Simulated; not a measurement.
# From PBEsol to G0W0: Ge5H2 (hydrogen-terminated (110) film, 5 layers), part 2 of 2

Aim: the quasiparticle gap of Ge5H2 (hydrogen-terminated (110) film, 5 layers), starting from PBEsol.

PBEsol, then G0W0 on it, plane waves, PAW. Known limits of the many-body steps: finite bands, screening cutoff and k mesh; no spin-orbit coupling in G0W0.

So far. Step 2 (The PBEsol band structure): Over mesh and path the gap is 0.679 eV, from k = Γ to k = (0.000, 0.500, 0.000). The least direct gap found is 1.015 eV, at k = Γ. The program's warnings for this run: xc potential rough in thin density.

In doubt: masses and optical values from hybrid runs of this build are listed as unsure (in some of the runs), which bears on the screening that GW takes from such a start.

**3. One-shot GW**

G0W0 replaces the xc potential by a self-energy built once from the orbitals of the start. Levels are corrected in the window of bands that the input names, at points of the mesh.

This step: G0W0 on PBEsol, plane waves, PAW; PAW set soft_1.

Input file input.yaml:

```yaml
crystal:
  lattice:
    - [4.000810168, 0.0, 0.0]
    - [0.0, 5.658, 0.0]
    - [0.0, 0.0, 44.2]
  atoms:
    - { symbol: Ge, position: [0.0, 0.0029421802, 0.4100844888] }
    - { symbol: Ge, position: [0.0, 0.7500327669, 0.4547781632] }
    - { symbol: Ge, position: [0.5, 0.4999672331, 0.4547781632] }
    - { symbol: Ge, position: [0.5, 0.2470578198, 0.4100844888] }
    - { symbol: Ge, position: [0.0, -0.0002244837, 0.5] }
    - { symbol: Ge, position: [0.0, 0.7500327669, 0.5452218368] }
    - { symbol: Ge, position: [0.5, 0.4999672331, 0.5452218368] }
    - { symbol: Ge, position: [0.5, 0.2502244837, 0.5] }
    - { symbol: Ge, position: [0.0, 0.0029421802, 0.5899155112] }
    - { symbol: Ge, position: [0.5, 0.2470578198, 0.5899155112] }
    - { symbol: H, position: [0.0, 0.8436833107, 0.381492143] }
    - { symbol: H, position: [0.5, 0.4063166893, 0.381492143] }
    - { symbol: H, position: [0.0, 0.8436833107, 0.618507857] }
    - { symbol: H, position: [0.5, 0.4063166893, 0.618507857] }
  periodic: [true, true, false]
kpoints:
  mp_grid: { grid: [4, 4, 1] }
hamiltonian:
  xc: pbesol
  pseudopotentials: { kind: paw, paw: { folder: soft_1 }, xc_functional: pbe }
scf:
  occupations: { method: fixed }
  convergence: { dr2_threshold: 1.0e-10 }
gw:
  n_empty_bands: 1475
  ecut_chi: 75.0
  qp_bands: [v4, c4]
  qp_kpoints: band_edges
  screening: { model: contour_deformation }
```

On the command line:

```sh
> dft run input.yaml --threads 3 --pin off --max-ram 92160MiB --backend cuda --events-out ev --progress --plain --runs-dir out --devices 1 --max-vram 13GiB
```

Numbers of over 12 decimals in the logs are rounded to 6 here.

What it wrote:

```text
GPUs: using 1 of 1 available (devices: 1).
[...]
GPU FFT provider: cuFFT
GPU libraries: cuBLAS 13.8.2, cuFFT 12.4.0, cuSOLVER 12.3.4
Crystal: 14 atoms, lattice volume = 1000.537 Å³
Basis set: ecut = 420 eV, 19689 PW (Γ)
Bands: 87, of which v1, the nominal top of the filled ones, is band 72 counted from 1 (71 counted from 0)
Symmetry: 8 space group operations
[...]
k-points: 9 of 16
[...]
GPU buffer pool allocated for 324000 grid points (all kernels)
[...]
SCF iter   1: F=—  HF=-42597.480912 eV  |F-HF|=—  |Δ(HF+E_count)|=         —  Δρ=2.38e-2  dr2=4.70e0  ethr=3.10e-3  ⟨swp⟩=6.1  Hψ=2705  notcnv=0  defer=108
[...]
SCF iter  12: F=-42596.278973 eV  HF=-42596.278973 eV  |F-HF|=5.09e-11  |Δ(HF+E_count)|=  4.44e-10  Δρ=2.79e-8  dr2=9.21e-12  ethr=1.00e-12  ⟨swp⟩=17.6  Hψ=4229  notcnv=0
SCF 1 converged in 12 iterations: F = -42596.278973 eV  dr2 = 9.21e-12
[...]
NSCF: frozen V_eff on 9 k-points
the band table was solved once the SCF had ended and its energy, with any forces and stress, was formed, with the checks that follow a solve (3597 applications of the Hamiltonian). They found nothing against the state; the energy, forces and stress were not computed again (output.eigenvalues in the input reference)
[...]
WARN: eigensolver did not converge (k=4): 2 band(s) unlocked after 6 eigensolves, warm-restarted (20 sweeps on the last) at ethr=2.60e-11 eV (storage-precision floor; scheduled 1.00e-12 eV) (lowest unlocked band 1550, counted from 0; max residual 1.94e-4 eV among the unlocked bands, 1.94e-4 eV over every band; other slots of this pass that fall short are told together in one closing line; warning suppressed until the next SCF loop or pass starts)
G₀W₀ screening: q 1/9
[... further progress lines ...]
SCF converged after 12 iterations
Free energy (F): -42596.278973 eV
[...]
Internal energy: -42596.278973 eV  (E = F + TS)
E sigma→0 (E₀):  -42596.278973 eV
Fermi energy:    -4.257446 eV
[...]
--- Band table (eV; the first three rows and the last of 9) ---
  k-point 0: bands = [... 68 lower, -5.2965, -4.9338, -4.8083, -4.2574, -3.2486, -3.0894, -2.7481, -2.4913, ... 11 higher]
  k-point 1: bands = [... 68 lower, -5.4924, -5.2806, -5.0985, -4.9613, -3.2060, -3.1480, -2.9634, -2.6203, ... 11 higher]
  k-point 2: bands = [... 68 lower, -5.7586, -5.6765, -5.6723, -5.5372, -3.5868, -3.2669, -2.7203, -2.6905, ... 11 higher]
  k-point 8: bands = [... 68 lower, -6.3502, -6.3502, -5.9303, -5.9303, -2.9665, -2.9665, -1.2790, -1.2790, ... 11 higher]
  ° read free of the cell's end (the report's vacuum.weakly_bound_levels)
--- G₀W₀: contour deformation, 7 samples at zero and on the imaginary axis and 1 off it, 16 q-points, 1475 empty bands' worth ---
  eigenvalues of the whole cell's RPA ε∞ on this k-mesh (on a slab, of 1 + 4πα/V) = 1.2291, 3.6359, 8.2362; static W/v taken at q = 0 is 0.370119
  band pass: the eigensolver left bands unlocked in 1 slot; of largest residual, k=4: 1 band unlocked, the lowest band 1551 (counted from 1), max residual 1.94e-4 eV over all its bands; `*` marks the rows of those k-points, and any row can be off: every row's sums read bands of every k-point
  bands read: the sum over 1547 bands ends inside a degenerate multiplet in 3 slots, whose members it reads at an even weight; the widest, k=6: bands 1547 to 1548 (counted from 1) at 1/2 each
  gw.qp_kpoints: band_edges: 5 of 9 stored k-points solved, in 1 pass; an edge of the gap read off the rows below is read off those points alone
    valence top: of the k-points left out ik 4 came nearest to being solved in a further pass, in band 72 (counted from 1, as in the quasiparticle table): it holds the edge there only if its correction is more favourable than any solved in that band by at least 1.107 eV; those differ by 0.081 eV
    conduction bottom: of the k-points left out ik 3 came nearest to being solved in a further pass, in band 73 (counted from 1, as in the quasiparticle table): it holds the edge there only if its correction is more favourable than any solved in that band by at least 0.550 eV; those differ by 0.245 eV
    ik  band        ε_KS         Σx   Σc(E_QP)       V_xc       Z   E_QP_lin       E_QP  E_QP is
     0    69     -5.2965   -15.4405     1.1583   -13.9101  0.7324    -5.6739    -5.6686  root
     0    70     -4.9338   -14.5140     0.7107   -13.4865  0.7397    -5.2540    -5.2506  root
     0    71     -4.8083   -15.5018     1.0450   -14.0764  0.7341    -5.1940    -5.1886  root
     0    72     -4.2574   -15.5750     0.8279   -14.4129  0.7416    -4.5955    -4.5915  root
     0    73     -3.2486    -7.3568    -3.6765   -11.2954  0.7475    -2.9841    -2.9866  root
     0    74     -3.0894   -11.7831    -3.4536   -15.8633  0.7405    -2.4436    -2.4628  root
     0    75     -2.7481    -7.6655    -3.7643   -11.7742  0.7404    -2.3989    -2.4037  root
     0    76     -2.4913    -6.4132    -3.5410   -10.1782  0.7530    -2.2655    -2.2674  root
     1    69     -5.4924   -15.3952     1.0080   -14.0633  0.7335    -5.8201    -5.8162  root
     1    70     -5.2806   -14.7594     0.9481   -13.4741  0.7358    -5.6219    -5.6178  root
     1    71     -5.0985   -15.4230     1.1446   -13.8888  0.7321    -5.4941    -5.4881  root
     1    72     -4.9613   -15.1910     1.0194   -13.8144  0.7343    -5.3227    -5.3184  root
     1    73     -3.2060    -9.7809    -3.4850   -13.7566  0.7448    -2.7053    -2.7153  root
     1    74     -3.1480    -7.7544    -3.5653   -11.6026  0.7461    -2.8621    -2.8652  root
     1    75     -2.9634    -9.6835    -3.4779   -13.5744  0.7434    -2.5438    -2.5504  root
     1    76     -2.6203    -8.1020    -3.7614   -12.2360  0.7368    -2.2421    -2.2478  root
     2    69     -5.7586   -15.3548     1.4105   -13.4862  0.7199    -6.2260    -6.2166  root
     2    70     -5.6765   -14.9920     1.1372   -13.4840  0.7321    -6.0527    -6.0473  root
     2    71     -5.6723   -15.2737     1.3658   -13.5252  0.7285    -6.0612    -6.0550  root
     2    72     -5.5372   -15.4386     1.3408   -13.6825  0.7277    -5.9594    -5.9524  root
     2    73     -3.5868    -9.6568    -3.3688   -13.4832  0.7478    -3.1206    -3.1291  root
     2    74     -3.2669   -10.0377    -3.2963   -13.7272  0.7435    -2.8680    -2.8737  root
     2    75     -2.7203    -8.8624    -3.5486   -12.8669  0.7390    -2.2545    -2.2644  root
     2    76     -2.6905    -7.7824    -3.6240   -11.6937  0.7419    -2.3997    -2.4032  root
     6    69     -7.0621   -14.8450     1.7695   -12.6353  0.7125    -7.5124    -7.5023  root
     6    70     -7.0621   -14.8450     1.7695   -12.6353  0.7125    -7.5124    -7.5023  root
     6    71     -6.2582   -14.9007     1.4612   -13.0241  0.7236    -6.6809    -6.6737  root
     6    72     -6.2582   -14.9007     1.4612   -13.0241  0.7236    -6.6809    -6.6737  root
     6    73     -3.0075    -7.1965    -3.5379   -10.9797  0.7514    -2.7602    -2.7622  root
     6    74     -3.0075    -7.1965    -3.5379   -10.9797  0.7514    -2.7602    -2.7622  root
     6    75     -2.8030    -7.5805    -3.5704   -11.3977  0.7487    -2.5541    -2.5562  root
     6    76     -2.8030    -7.5805    -3.5704   -11.3977  0.7487    -2.5541    -2.5562  root
     8    69     -6.3502   -15.0256     1.5503   -13.0449  0.7207    -6.7882    -6.7805  root
     8    70     -6.3502   -15.0256     1.5503   -13.0449  0.7207    -6.7882    -6.7805  root
     8    71     -5.9303   -14.8913     1.2386   -13.2699  0.7303    -6.3190    -6.3130  root
     8    72     -5.9303   -14.8913     1.2386   -13.2699  0.7303    -6.3190    -6.3130  root
     8    73     -2.9665    -9.6599    -3.4444   -13.5332  0.7444    -2.5307    -2.5377  root
     8    74     -2.9665    -9.6599    -3.4444   -13.5332  0.7444    -2.5307    -2.5377  root
     8    75     -1.2790    -8.6362    -4.1004   -13.2222  0.7305    -0.7827    -0.7934  root
     8    76     -1.2790    -8.6362    -4.1004   -13.2222  0.7305    -0.7827    -0.7934  root
```

Run time: 1.9 min. Hardware: 1 × NVIDIA H100 80GB HBM3 (shared by 6 runs) with 3 threads of AMD EPYC 7R13 (Zen 3), shared host; peak memory 9.3 GiB; 2.9 min of CPU time.

Numbers from this step:

```
bands summed                                    : 1547
plane waves in the screening matrix             : 1437
q-points in the mesh                            : 16
G0W0 gap over the corrected points              : 1.462 eV
k of the valence top                            : 0, 0, 0
k of the conduction bottom                      : 0, -0.5, 0
starting gap on the mesh                        : 0.6707 eV
Z at the valence top                            : 0.7416
Z at the conduction bottom                      : 0.7478
least direct G0W0 gap over the corrected points : 1.605 eV
```

Over 5 of 9 irreducible mesh points the G0W0 gap is 1.462 eV, from k = Γ to k = (0.000, -0.500, 0.000). The PBEsol gap of this run on the mesh is 0.671 eV. The two states that bound the G0W0 gap lie that far apart at the start, so the correction of the gap is 1.462 − 0.671 = +0.791 eV. The start of this run differs from the step before in mesh (6×4×1 and 4×4×1). The program's warnings for this run: eigensolver not converged.

Labels follow the order of the start: v1 is the top filled band, c1 the lowest empty one; levels that stay degenerate share a row, the window can cut a multiplet, doubted levels are not marked in this list, bands outside the window were not corrected, and the list may be a part of the corrected levels. The levels before and after the correction (eV, zero at the valence-band top of each column):

```csv
,conduction bottom,valence top
Kohn-Sham,0.67,0.00
G0W0,1.46,0.00
```

```csv
,level,occupation,energy (eV)
Kohn-Sham,Γ v3,2,-0.676
Kohn-Sham,Γ v2,2,-0.551
Kohn-Sham,Γ v1,2,0.000
Kohn-Sham,Γ c1,0,1.009
Kohn-Sham,Γ c2,0,1.168
Kohn-Sham,Γ c3,0,1.509
Kohn-Sham,(0 -0.5 0) v3,2,-1.419
Kohn-Sham,(0 -0.5 0) v2,2,-1.415
Kohn-Sham,(0 -0.5 0) v1,2,-1.280
Kohn-Sham,(0 -0.5 0) c1,0,0.671
Kohn-Sham,(0 -0.5 0) c2,0,0.991
Kohn-Sham,(0 -0.5 0) c3,0,1.537
G0W0,Γ v3,2,-0.659
G0W0,Γ v2,2,-0.597
G0W0,Γ v1,2,0.000
G0W0,Γ c1,0,1.605
G0W0,Γ c2,0,2.129
G0W0,Γ c3,0,2.188
G0W0,(0 -0.5 0) v3,2,-1.456
G0W0,(0 -0.5 0) v2,2,-1.463
G0W0,(0 -0.5 0) v1,2,-1.361
G0W0,(0 -0.5 0) c1,0,1.462
G0W0,(0 -0.5 0) c2,0,1.718
G0W0,(0 -0.5 0) c3,0,2.327
```

The parts of the quasiparticle energy for the two states that bound the G0W0 gap, in eV on the run's own scale (QP = start + Σx + Σc − Vxc, with Σc at the quasiparticle energy):

```csv
edge,k,band,start,Σx,Σc,Vxc,Z,QP
valence top,Γ,72,−4.257,−15.575,0.828,−14.413,0.742,−4.591
conduction bottom,"(0.000, -0.500, 0.000)",73,−3.587,−9.657,−3.369,−13.483,0.748,−3.129
```

**4. Spin-orbit coupling**

This run has two-component orbitals with spin-orbit coupling.

This step: DFT, PBEsol with spin-orbit coupling, plane waves, PAW; PAW set soft_1.

input.yaml: that of step 3 with these lines changed.

```diff
@@ -22,14 +22,20 @@
 kpoints:
-  mp_grid: { grid: [4, 4, 1] }
+  mp_grid: { grid: [6, 4, 1] }
+  band_path:
+    path: [[0.0, 0.0, 0.0], [0.5, 0.0, 0.0], [0.5, 0.5, 0.0], [0.0, 0.5, 0.0]]
+    npoints: 1
 hamiltonian:
   xc: pbesol
-  pseudopotentials: { kind: paw, paw: { folder: soft_1 }, xc_functional: pbe }
+  pseudopotentials: { kind: paw_fr, paw: { folder: soft_1 }, xc_functional: pbe }
 scf:
-  occupations: { method: fixed }
-  convergence: { dr2_threshold: 1.0e-10 }
-gw:
-  n_empty_bands: 1475
-  ecut_chi: 75.0
-  qp_bands: [v4, c4]
-  qp_kpoints: band_edges
-  screening: { model: contour_deformation }
+  occupations: { method: fermi_dirac, width: 0.02 }
+  n_extra_bands: 16
+magnetization:
+  noncollinear: true
+  spin_orbit: true
+output:
+  eigenvalues: true
+  write_density: true
+  write_potential: true
+  elf: true
+  volumetric_format: npy
```

What it wrote:

```text
[...]
GPUs: using 1 of 1 available (devices: 1).
[...]
non-collinear run that drives no moment, with spin-orbit: no starting moment large enough to seed its density (crystal.atoms[].spin), no starting occupations that ask for one, no magnetisation constraint and no magnetic field, so the semilocal B_xc is pinned to zero
[...]
GPU FFT provider: cuFFT
GPU libraries: cuBLAS 13.8.2, cuFFT 12.4.0, cuSOLVER 12.3.4
Crystal: 14 atoms, lattice volume = 1000.537 Å³
Basis set: ecut = 420 eV, 19689 PW (Γ)
Bands: 160, of which v1, the nominal top of the filled ones, is band 144 counted from 1 (143 counted from 0)
Symmetry: 8 space group operations + 8 with time reversal
[...]
k-points: 12 of 24
Projection manifold: j_resolved (fully-relativistic pseudo-atomic orbitals)
[...]
GPU buffer pool allocated for 324000 grid points (all kernels)
[...]
SCF iter   1: F=—  HF=-42598.603892 eV  |F-HF|=—  |Δ(HF+E_count)|=         —  Δρ=2.38e-2  dr2=4.71e0  dr2_m=0.00e0 (ungated)  ethr=3.10e-3  |M|=0.00e0 ∫|m|=0.00e0 μB  |m|>n=0.0e0 m-floor=0.0e0 τ_xc=0.0e0  β_m=0.30  ⟨swp⟩=8.8  Hψ=5080  notcnv=0  defer=2
[...]
spin=Noncollinear: Resta preconditioning applied to the charge; magnetization (m_x, m_y, m_z) channels mix plain (no charge-response kernel on spin).
[...]
SCF converged after 9 iterations
Magnetization: |M| = 0.0000 μB,  M = (+0.0000, +0.0000, +0.0000) μB
Absolute magnetization: 0.0000 μB (∫|m|)
  site 0: m = (+0.0000, +0.0000, +0.0000) μB, |m| = 0.0000 μB  (R = 0.64 Å)
  site 1: m = (+0.0000, +0.0000, +0.0000) μB, |m| = 0.0000 μB  (R = 1.01 Å)
  site 2: m = (+0.0000, +0.0000, +0.0000) μB, |m| = 0.0000 μB  (R = 1.01 Å)
  site 3: m = (+0.0000, +0.0000, +0.0000) μB, |m| = 0.0000 μB  (R = 0.64 Å)
  site 4: m = (+0.0000, +0.0000, +0.0000) μB, |m| = 0.0000 μB  (R = 1.01 Å)
  site 5: m = (+0.0000, +0.0000, +0.0000) μB, |m| = 0.0000 μB  (R = 1.01 Å)
  site 6: m = (+0.0000, +0.0000, +0.0000) μB, |m| = 0.0000 μB  (R = 1.01 Å)
  site 7: m = (+0.0000, +0.0000, +0.0000) μB, |m| = 0.0000 μB  (R = 1.01 Å)
  site 8: m = (+0.0000, +0.0000, +0.0000) μB, |m| = 0.0000 μB  (R = 0.64 Å)
  site 9: m = (+0.0000, +0.0000, +0.0000) μB, |m| = 0.0000 μB  (R = 0.64 Å)
  site 10: m = (+0.0000, +0.0000, +0.0000) μB, |m| = 0.0000 μB  (R = 0.64 Å)
  site 11: m = (+0.0000, +0.0000, +0.0000) μB, |m| = 0.0000 μB  (R = 0.64 Å)
  site 12: m = (+0.0000, +0.0000, +0.0000) μB, |m| = 0.0000 μB  (R = 0.64 Å)
  site 13: m = (+0.0000, +0.0000, +0.0000) μB, |m| = 0.0000 μB  (R = 0.64 Å)
Free energy (F): -42597.400926 eV
[...]
Internal energy: -42597.400926 eV  (E = F + TS)
E sigma→0 (E₀):  -42597.400926 eV
Fermi energy:    -3.928621 eV
[...]
--- Band table (eV; the first three rows and the last of 12) ---
  k-point 0: bands = [... 140 lower, -4.8227, -4.8227, -4.2620, -4.2620, -3.2588, -3.2588, -3.0991, -3.0991, ... 12 higher]
  k-point 1: bands = [... 140 lower, -5.0925, -5.0925, -4.9650, -4.9650, -3.2149, -3.2149, -3.1575, -3.1575, ... 12 higher]
  k-point 2: bands = [... 140 lower, -5.6503, -5.6503, -5.5186, -5.5186, -3.5953, -3.5953, -3.2765, -3.2765, ... 12 higher]
  k-point 11: bands = [... 140 lower, -5.9326, -5.9326, -5.9326, -5.9326, -2.9803, -2.9803, -2.9803, -2.9803, ... 12 higher]
```

Run time: 19 s. Hardware: 1 × NVIDIA H100 80GB HBM3 (shared by 6 runs) with 3 threads; peak memory 2.7 GiB; 17 s of CPU time.

This step gave:

* gap: 0.6667 eV
* valence top at: Γ
* conduction bottom at: Y
* least direct gap: 1.003 eV
* cell height: 44.2 Å
* thickness between outer atoms: 10.48 Å
* ionisation potential (top face): 4.262 eV
* electron affinity (top face): 3.595 eV

Over mesh and listed points the gap is 0.667 eV, from k = Γ to k = (0.000, 0.500, 0.000). The least direct gap found is 1.003 eV, at k = Γ. PBEsol+SOC against PBEsol: 0.667 − 0.679 = −0.012 eV, with the same mesh, set of files (read in its fully relativistic form for the spin-orbit run) and cutoff, and both edges at the same k points. The spin-orbit run sees mesh and listed points alone, so its gap is an upper bound: the coupling can move an edge off these points, and the change over the zone, its sign included where it is small, is not known. The program's warnings for this run: xc potential rough in thin density.

**5. The runs together**

Each gap is the least one over the points named; times are wall times on shared hosts, not benchmarks. A G0W0 time includes the run's own self-consistent start. Runs with listed points see these and the mesh alone, so an edge that moves elsewhere is missed. Rows marked * are further runs, not shown as steps, whose inputs differ from the G0W0 step on the same start in the columns given; solver thresholds can differ too. Symmetry makes (0.000, 0.500, 0.000) and (0.000, -0.500, 0.000) one point.

```csv
level,mesh,"files, cutoff","bands summed, screening",points,gap (eV),valence top,conduction bottom,least direct gap (eV),time
PBEsol,6×4×1,"soft_1 PAW, 420 eV",-,mesh and path,0.679,Γ,"(0.000, 0.500, 0.000)",1.015,14 s
PBEsol+SOC,6×4×1,"soft_1 PAW, 420 eV",-,mesh and listed points,0.667,Γ,"(0.000, 0.500, 0.000)",1.003,19 s
G0W0@PBEsol*,4×4×1,"soft_1 PAW, 420 eV","668, 41 eV",5 of 9 irreducible mesh points,1.357,Γ,"(0.000, -0.500, 0.000)",1.413,80 s
G0W0@PBEsol,4×4×1,"soft_1 PAW, 420 eV","1547, 75 eV",5 of 9 irreducible mesh points,1.462,Γ,"(0.000, -0.500, 0.000)",1.605,1.9 min
```

**6. Summary of results**

```yaml
pbesol_gap_over_mesh_and_path: 0.679 eV, from k = Γ to k = (0.000, 0.500, 0.000)
g0w0_pbesol_gap_over_5_of_9_irreducible_mesh_points: 1.462 eV, from k = Γ to k = (0.000, -0.500, 0.000)
pbesol_soc_gap_over_mesh_and_listed_points: 0.667 eV
gw_settings: 4×4×1 mesh, 1475 empty bands, screening to 75 eV, PAW set soft_1 files
known_limits: finite bands, screening cutoff and k mesh; no spin-orbit coupling in G0W0
```

Over 5 of 9 irreducible mesh points the G0W0 gap is 1.462 eV, from k = Γ to k = (0.000, -0.500, 0.000). The PBEsol gap of this run on the mesh is 0.671 eV. The two states that bound the G0W0 gap lie that far apart at the start, so the correction of the gap is 1.462 − 0.671 = +0.791 eV. The valence state moves by −4.591 − (−4.257) = −0.334 eV and the conduction state by −3.129 − (−3.587) = +0.458 eV, on the run's own scale; with 668 bands the edge states move by +0.020 and +0.706 eV, so the split between the edges depends on the bands and cutoff. Both edges that PBEsol shows over mesh and path lie at k points where levels were corrected. Levels at other points were not corrected, so a lower G0W0 gap elsewhere in the zone is not ruled out. From 668 bands and 41 eV to 1547 bands and 75 eV the gap moves by 1.462 − 1.357 = +0.105 eV; bands and screening cutoff rise together, so their parts are not told apart. Two runs can't test a law of convergence, so the limit is not known. G0W0 on other starts in this series, not shown as steps and not all at these settings: 1.843 eV on HSE06 (4×4×1, soft_1 PAW, 757 bands, 45 eV). PBEsol+SOC against PBEsol: 0.667 − 0.679 = −0.012 eV, with the same mesh, set of files (read in its fully relativistic form for the spin-orbit run) and cutoff, and both edges at the same k points. The spin-orbit run sees mesh and listed points alone, so its gap is an upper bound: the coupling can move an edge off these points, and the change over the zone, its sign included where it is small, is not known. What spin-orbit coupling does to the G0W0 levels was not computed, so no sum with the G0W0 gap is formed. For the G0W0 step: the program's warnings for this run: eigensolver not converged. The G0W0 runs are scalar-relativistic. No pair of G0W0 runs that differ in the mesh alone is shown (4×4×1 is a supercell whose nearest images lie 16 Å apart), so the error from the mesh is not known here. G0W0 is shown with one set of atomic data (soft_1 PAW), so the error from the files is not known here.

[Paths, hosts, dates, memory and timing lines, banners, echoed tables and standing remarks are left out of the program output.]

[Logs are printed without paths, hosts, clocks, repeated set-up lines and the standing remarks that a program may print on its own settings, such as how far it seeks lower states.]

[Runs of the session that timed out or met a known fault of the program may be left out.]

[Cells called generated may have been cut or substituted from an entry of the Crystallography Open Database or the Materials Project.]

[Hosts, paths, dates, database ids (printed as entryN), source tags and the programs' standing remarks are cut or masked in the printed files.]
